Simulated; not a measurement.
# Settings and their price: generalised stacking fault on (111) (shuffle set) of a GaAs-GaSb solid solution (48 atoms)

The cell holds 48 atoms: 24 Ga, 10 Sb and 14 As. Its edges and angles: a = 8.267 Å, b = 7.159 Å, c = 20.252 Å, α = 90.0°, β = 89.0°, γ = 90.0°. It derives from GaAs and GaSb. Zinc-blende GaAs lattice (a = 5.8453 Å, the value set for the mixture), cell with z along [111], 2 x 1 x 2 periods; the third cell vector is tilted by 0.083 of 1/2[1-10] and lengthened by 0 Å, so the cell holds one fault (shuffle set); displaced by a Gaussian of 0.01 Å; 10 of 24 As sites given to Sb at random (lattice constant by Vegard's rule between GaAs and GaSb).

Geometry: as built.

Reference run: Kohn-Sham DFT, PBE, PAW (set soft_2), plane waves, cutoff 420 eV, k-mesh 2×2×1, gaussian smearing of 0.05 eV.

```
r.m.s. force component                           : 0.5003 eV/Å
pressure                                         : 3.512 GPa
spacing of highest filled and lowest empty level : 0.1204 eV
SCF cycles                                       : 8
time                                             : 38 s on 4 threads of Intel Xeon 6975P-C (Granite Rapids), shared host
```

**Question.** The same geometry is run again with each of these changes. How far do the results move, and how long does each run take?
- dispersion D3(BJ)
- support functions high
- functional BLYP
- functional LDA
- support functions low
- cutoff 250 eV

Differences are against the plane-wave reference (Kohn-Sham DFT, PBE, PAW (set soft_2), plane waves), whose r.m.s. force component is 0.500 eV/Å. Energies are set beside the reference only for runs with its functional, potentials and electron count. The program adds a Pulay correction for the finite basis to its stress, so pressure follows the cutoff otherwise than in a code without one. Times are for 4 threads of Intel Xeon 6975P-C (Granite Rapids), shared host. The reference's time includes the DOS, ELF and grids, which some other runs skip.

| run | Δ force, r.m.s. (meV/Å) | share of r.m.s. force (%) | Δ energy (meV/atom) | Δ pressure (GPa) | cycles | time | host memory (GiB) |
| --- | --- | --- | --- | --- | --- | --- | --- |
| reference | - | - | - | - | 8 | 38 s | 7.9 |
| dispersion D3(BJ) | 1.54 | 0.307 | - | -2.29 | 8 | 35 s | 7.8 |
| support functions high | 0.085 | 0.0169 | -1.46 | -9.0e-4 | 19 | 5.3 min | 5.2 |
| functional BLYP | 20.5 | 4.10 | - | 3.53 | 8 | 35 s | 7.8 |
| functional LDA | 37.8 | 7.56 | - | -4.41 | 8 | 36 s | 7.8 |
| support functions low | 0.609 | 0.122 | -1.50 | 0.0043 | 11 | 83 s | 2.7 |
| cutoff 250 eV | 19.6 | 3.92 | 1061 | -0.529 | 9 | 18 s | 4.2 |

Among the changes of functional, dispersion, potentials or spin set against this reference, functional LDA moves the forces most, by 38 meV/Å r.m.s. (7.6 %). Among numerical settings the force difference runs from 0.085 meV/Å (support functions high) to 20 meV/Å (cutoff 250 eV). At 48 atoms the fastest of the runs at a preset level, support functions low, takes roughly 2.2 times the time of plane waves (whose run also made extra analyses, so the like-for-like ratio is larger), in 11 SCF cycles against 8. Differences between support functions and plane waves include what basis error the plane-wave run still has. 

[Logs are printed without paths, hosts, clocks, repeated set-up lines and the standing remarks that a program may print on its own settings, such as how far it seeks lower states.]

[Hosts, paths, dates, database ids (printed as entryN), source tags and the programs' standing remarks are cut or masked in the printed files.]
